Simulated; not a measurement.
**Where La_Ca puts its levels in the gap of CaO (Fm-3m)**

Wanted: the transition levels of a substitutional impurity in CaO (Fm-3m), from a cell of 54 host atoms with 1 Ca taken out and 1 La put in.

Method: place-levels on r2SCAN runs: charge-transition levels and formation energies with image-charge correction and potential alignment at the atomic sites; PAW set soft_1.

## (1) The structure

The cell holds 54 atoms: 26 Ca, 27 O and 1 La. Its edges and angles: a = 10.173 Å, b = 10.173 Å, c = 10.173 Å, α = 60.0°, β = 60.0°, γ = 60.0°. It derives from CaO (space group Fm-3m). Nearest the centre at fractional (0.667, 0.667, 0.333): La51 at 0.00 Å, O28 at 2.40 Å, O44 at 2.40 Å, O32 at 2.40 Å, O34 at 2.40 Å, O46 at 2.40 Å, O50 at 2.40 Å, Ca21 at 3.39 Å.

Screening for the image-charge correction: ε∞ = 3.85, ε0 = 16.67, computed on the host (DFPT, PBEsol, on the r2SCAN cell), and a cell off the functional's own equilibrium shifts the ionic part.

The cell's shortest repeat is 10.2 Å.

## (2) The runs of each charge state

A transition level is the Fermi level at which two charge states cost the same, so each charge needs its own total energy, at its own relaxed structure.

Each atom starts 0.05 Å or so off its site in a random direction: a symmetric start keeps its symmetry, and would miss off-centre moves and Jahn–Teller distortions. Forces are taken at one point at (¼, ¼, ¼). The cell holds 1 electron more than the neutral one, with a uniform background that keeps it neutral on the whole.

The sampling was tested on the host first: at the k-points planned (1x1x1 shifted 0.25 0.25 0.25) its energy lies 0.005 eV an atom from the dense-mesh value, under the bound of 0.02 eV set for this test; that bounds the host's error, not the defect's.

One of the inputs; charge, spin and start change from state to state.

qm1.relax/input.yaml reads:

```yaml
crystal:
  lattice:
    - [0.0, 7.19307716, 7.19307716]
    - [7.19307716, 0.0, 7.19307716]
    - [7.19307716, 7.19307716, 0.0]
  atoms:
    - { symbol: Ca, position: [0.0, 0.0, 0.0] }
    - { symbol: O, position: [0.16666667, 0.16666667, 0.16666667] }
[... 6 atom lines left out ...]
    - { symbol: Ca, position: [0.0, 0.33333333, 0.33333333] }
[... 3 atom lines left out ...]
    - { symbol: Ca, position: [0.0, 0.66666667, 0.0] }
[... 1 atom line left out ...]
    - { symbol: Ca, position: [0.0, 0.66666667, 0.33333333] }
[... 5 atom lines left out ...]
    - { symbol: Ca, position: [0.33333333, 0.0, 0.33333333] }
[... 4 atom lines left out ...]
    - { symbol: O, position: [0.5, 0.5, 0.16666667] }
[... 1 atom line left out ...]
    - { symbol: O, position: [0.5, 0.5, 0.5] }
[... 3 atom lines left out ...]
    - { symbol: O, position: [0.5, 0.83333333, 0.16666667] }
    - { symbol: Ca, position: [0.33333333, 0.66666667, 0.33333333] }
    - { symbol: O, position: [0.5, 0.83333333, 0.5] }
    - { symbol: Ca, position: [0.33333333, 0.66666667, 0.66666667] }
[... 1 atom line left out ...]
    - { symbol: Ca, position: [0.66666667, 0.0, 0.0] }
[... 1 atom line left out ...]
    - { symbol: Ca, position: [0.66666667, 0.0, 0.33333333] }
[... 4 atom lines left out ...]
    - { symbol: O, position: [0.83333333, 0.5, 0.16666667] }
    - { symbol: Ca, position: [0.66666667, 0.33333333, 0.33333333] }
    - { symbol: O, position: [0.83333333, 0.5, 0.5] }
    - { symbol: Ca, position: [0.66666667, 0.33333333, 0.66666667] }
[... 1 atom line left out ...]
    - { symbol: Ca, position: [0.66666667, 0.66666667, 0.0] }
    - { symbol: O, position: [0.83333333, 0.83333333, 0.16666667] }
    - { symbol: La, position: [0.66666667, 0.66666667, 0.33333333] }
[... 1 atom line left out ...]
    - { symbol: Ca, position: [0.66666667, 0.66666667, 0.66666667] }
    - { symbol: O, position: [0.83333333, 0.83333333, 0.83333333] }
  host:
    repeats: [3, 3, 3]
    atoms:
      - { symbol: Ca, position: [0.0, 0.0, 0.0] }
      - { symbol: O, position: [0.5, 0.5, 0.5] }
total_charge: -1
basis:
  ecutwfc: 500
  xc_grid: 2
hamiltonian:
  xc: r2scan
  pseudopotentials: { kind: paw, paw: { folder: soft_1 } }
kpoints:
  mp_grid: { grid: [1, 1, 1], shift: [0.25, 0.25, 0.25] }
scf:
  occupations: { method: fixed }
  max_iter: 60
output:
  forces: true
  charged_corrections:
    epsilon: 3.85
    static_epsilon: 16.67
    defect_position: [0.666667, 0.666667, 0.333333]
relax:
  f_tol: 0.02
  max_steps: 80
  random_displacement: { amplitude: 0.05, seed: 9801 }
checkpoint:
  write: "../qm1.relax.run"
  compress: false
  write_wavefunctions: true
  write_every: 100000
```

On the command line:

```
$ dft run input.yaml --threads 4 --pin off --max-ram 7536MiB --backend cpu --events-out ev --progress --plain --runs-dir out
```

The relaxed structure is kept and the sampling changed to a 2×2×2 shifted mesh.

The run of this state that the levels use, under r2SCAN:

qm1.point/input.yaml reads:

```yaml
crystal:
  checkpoint: "../qm1.relax.run"
  host: checkpoint
total_charge: -1
basis:
  ecutwfc: 500
  xc_grid: 2
hamiltonian:
  xc: r2scan
  pseudopotentials: { kind: paw, paw: { folder: soft_1 } }
kpoints:
  mp_grid: { grid: [2, 2, 2], shift: [0.5, 0.5, 0.5] }
scf:
  occupations: { method: fermi_dirac, width: 0.01 }
  max_iter: 60
output:
  forces: true
  eigenvalues: true
  charged_corrections:
    epsilon: 3.85
    static_epsilon: 16.67
    defect_position: [0.666667, 0.666667, 0.333333]
  eigenstates: { localisation: true }
  populations: true
  band_densities: [{ bands: [v1, v1] }, { bands: [c1, c1] }]
  write_density: true
  write_potential: true
  volumetric_format: npy
checkpoint:
  read: "../qm1.relax.run"
  write: "../qm1.point.run"
  compress: false
  write_wavefunctions: false
  write_every: 100000
```

Relaxations under r2SCAN at one point at (¼, ¼, ¼); times on 4 threads of Arm Neoverse V2, shared host:

```
charge  moment (μB)  occupations    outcome  steps  largest displacement against the far atoms (Å)     time
    −1            0        fixed  converged      8                                            0.07  1.8 min
     0            1        fixed  converged      6                                            0.05  3.9 min
    +1            0        fixed  converged      4                                            0.05     68 s
    −1            2        fixed  converged     14                                            0.09  8.2 min
```

Single points under r2SCAN at a 2×2×2 shifted mesh; times on 4 threads of Arm Neoverse V2, shared host:

| charge | moment (μB) | occupations | outcome | time |
| --- | --- | --- | --- | --- |
| −1 | 0 | fermi-dirac | converged | 1.7 min |
| 0 | 1 | fermi-dirac | converged | 3.6 min |
| +1 | 0 | fermi-dirac | converged | 90 s |
| −1 | 2 | fermi-dirac | converged | 5.4 min |

Distances (Å) from La51 to the nearest atoms after relaxation with r2SCAN:

```
charge  moment (μB)      1.      2.      3.      4.      5.      6.
    −1            0  O 2.46  O 2.46  O 2.46  O 2.46  O 2.46  O 2.46
    −1            2  O 2.46  O 2.46  O 2.49  O 2.49  O 2.49  O 2.49
     0            1  O 2.44  O 2.44  O 2.44  O 2.44  O 2.44  O 2.45
    +1            0  O 2.41  O 2.41  O 2.41  O 2.41  O 2.41  O 2.41
```

## (3) Placing the levels, r2SCAN

A charged cell interacts with its images and the background, and its potential has another zero than the host's. place-levels removes the first by a point-charge model, screened by the static dielectric constant since the ions have relaxed around the charge, and the second by comparing potentials at atoms far from the defect.

The host is a run of the defect-free crystal in the same cutoffs, grids and k-points, so that basis and sampling errors cancel in part in the differences. The host is run in a cell of 2 atoms on a matching mesh. Its band edges are searched through the zone by a band path, so the gap is smaller than, or equal to, that on the mesh. Chemical potentials are energies per atom of Ca (fcc) and La (dhcp), run with the same functional and cutoff.

levels.point.yaml reads:

```yaml
host:
  run: host.point.run
states: [qm1.point.run, q0_M1.point.run, qp1.point.run, qm1_M2.point.run]
geometry_from:
  qm1.point.run: qm1.relax.run
  q0_M1.point.run: q0_M1.relax.run
  qp1.point.run: qp1.relax.run
  qm1_M2.point.run: qm1_M2.relax.run
chemical_potentials:
  Ca:
    energy: -1821.671293
    dataset: <sha256 of the dataset>
  La:
    energy: -6264.872275
    dataset: "<sha256 of the dataset>"
epsilon: 3.85
static_epsilon: 16.67
vertical:
  - { from: qm1.point.run, to: qm1.point_neutral.run }
  - { from: qp1.point.run, to: qp1.point_neutral.run }
  - { from: qm1_M2.point.run, to: qm1_M2.point_neutral.run }
```

On the command line:

```
$ dft place-levels levels.point.yaml -- --threads 4 --pin off --max-ram 7536MiB
```

Numbers of over 12 decimals in the logs are rounded to 6 here.

Output:

```text
[... repeated set-up lines and file paths are left out, and long positions are rounded to six places ...]
(+1/0) 4.181 eV above the valence edge, 0.017 eV under the conduction edge
(0/-1) 4.306 eV above the valence edge (+4.385 eV without the band-filling correction), in the conduction band
formation energy of charge +1: -2.654 eV with the Fermi level at the valence edge
formation energy of charge 0: +1.527 eV with the Fermi level at the valence edge
formation energy of charge -1: +5.832 eV with the Fermi level at the valence edge
vertical -1 to 0: no energy, since no alignment is typed
  the change from vertical[0].from (qm1.point.run) to vertical[0].to (qm1.point_neutral.run): by its potential at epsilon 3.85 it stands at 0.666 0.667 0.333, with an rms radius of about 4.7 Å (2.7 2.7 2.7 Å across the planes of the cell's vectors); [...]
vertical +1 to 0: no energy, since no alignment is typed
  the change from vertical[1].from (qp1.point.run) to vertical[1].to (qp1.point_neutral.run): by its potential at epsilon 3.85 it stands at 0.666 0.667 0.333, with an rms radius of about 5.0 Å (2.9 2.9 2.9 Å across the planes of the cell's vectors); [...]
vertical -1 to 0: no energy, since no alignment is typed
  the change from vertical[2].from (qm1_M2.point.run) to vertical[2].to (qm1_M2.point_neutral.run): by its potential at epsilon 3.85 it stands at 0.667 0.666 0.333, with an rms radius of about 3.4 Å (2.1 1.9 1.9 Å across the planes of the cell's vectors); [...]
  edges by r2scan, gap 4.197 eV; the host is sampled to repeats of 20.35 Å
  the defect's cells are sampled to repeats of 20.35 Å, like sampling
  charge +1: -69093.8226 eV with its correction of +0.415 eV, at epsilon 16.67, aligned at sites: +0.2769 eV, mean over 21 atomic sites at or beyond 5.09 Å from the defect at [0.6667, 0.6667, 0.3333], with +0.000000 for the charge's moments and without [...]
  charge 0: +0.000 eV for its dipole among its images, +0.000 omitted
  charge -1: -69070.3827 eV with its correction of -0.211 eV, at epsilon 16.67, aligned at sites: +0.3486 eV, mean over 21 atomic sites at or beyond 5.09 Å from the defect at [0.6667, 0.6667, 0.3333], with +0.000000 for the charge's moments and without [...]
  charge -1: states[3] (qm1_M2.point.run) stands 0.249 eV higher, with a moment of 2.00 μB against 0.00
  states[3] (qm1_M2.point.run): levels filled in part (TS 0.002 eV): its energy is of no whole electron's
  of states[2] (qp1.point.run): it parts from the run at its places by a charge that spreads by about 2.9 Å along one vector (1.4 Å or more is wide), by its potential at epsilon 3.85, taken for that of held ions (one typed too small widens it), where the cell [...]
  of states[1] (q0_M1.point.run): its alignment with the host at atomic sites is doubtful: the cell is too small to show whether the defect's potential has decayed: take a larger one; [...]
  of states[0] (qm1.point.run): it parts from the run at its places by a charge that spreads by about 2.7 Å along one vector (1.4 Å or more is wide), by its potential at epsilon 3.85, taken for that of held ions (one typed too small widens it), where the cell [...]
  of states[3] (qm1_M2.point.run): it parts from the run at its places by a charge that spreads by about 2.1 Å along one vector (1.4 Å or more is wide), by its potential at epsilon 3.85, taken for that of held ions (one typed too small widens it), where the [...]
  of vertical[0].from (qm1.point.run): it parts from the run at its places by a charge that spreads by about 2.7 Å along one vector (1.4 Å or more is wide), by its potential at epsilon 3.85, taken for that of held ions (one typed too small widens it), where [...]
  of vertical[0].to (qm1.point_neutral.run): stability_check_not_made
  of vertical[1].from (qp1.point.run): it parts from the run at its places by a charge that spreads by about 2.9 Å along one vector (1.4 Å or more is wide), by its potential at epsilon 3.85, taken for that of held ions (one typed too small widens it), where [...]
  vertical[1].to (qp1.point_neutral.run): levels filled in part (TS 0.003 eV): its energy is of no whole electron's
  of vertical[1].to (qp1.point_neutral.run): its moments are held at its close (magnetization.spin_locking), by a field of 0.082 eV a Bohr magneton, and its energy and levels are of the state that this holds: a run that lets them go can end lower; [...]
  vertical[2].from (qm1_M2.point.run): levels filled in part (TS 0.002 eV): its energy is of no whole electron's
  of vertical[2].from (qm1_M2.point.run): its moments are held at its close (magnetization.spin_locking), by a field of 0.158 eV a Bohr magneton, and its energy and levels are of the state that this holds: a run that lets them go can end lower; [...]
  vertical[2].to (qm1_M2.point_neutral.run): levels filled in part (TS 0.001 eV): its energy is of no whole electron's
  of vertical[2].to (qm1_M2.point_neutral.run): its moments are held at its close (magnetization.spin_locking), by a field of 0.017 eV a Bohr magneton, and its energy and levels are of the state that this holds: a run that lets them go can end lower; [...]
```

Run time: 0.4 s. Hardware: 4 threads of Arm Neoverse V2, shared host.

(Continued in part 2 of 2.)

[Logs are printed without paths, hosts, clocks, repeated set-up lines and the standing remarks that a program may print on its own settings, such as how far it seeks lower states.]

[Hosts, paths, dates, database ids (printed as entryN), source tags and the programs' standing remarks are cut or masked in the printed files.]

[Where a table of states has a column of steps, it counts the stored structures, which are thinned; the runs took as many ionic steps or more.]

[A defect's name tells the site on which it was built; relaxed atoms can leave that site.]

[For some hosts the program warned that the k-mesh of the response run may be too coarse for force constants and the static dielectric constant; such warnings are not shown here.]
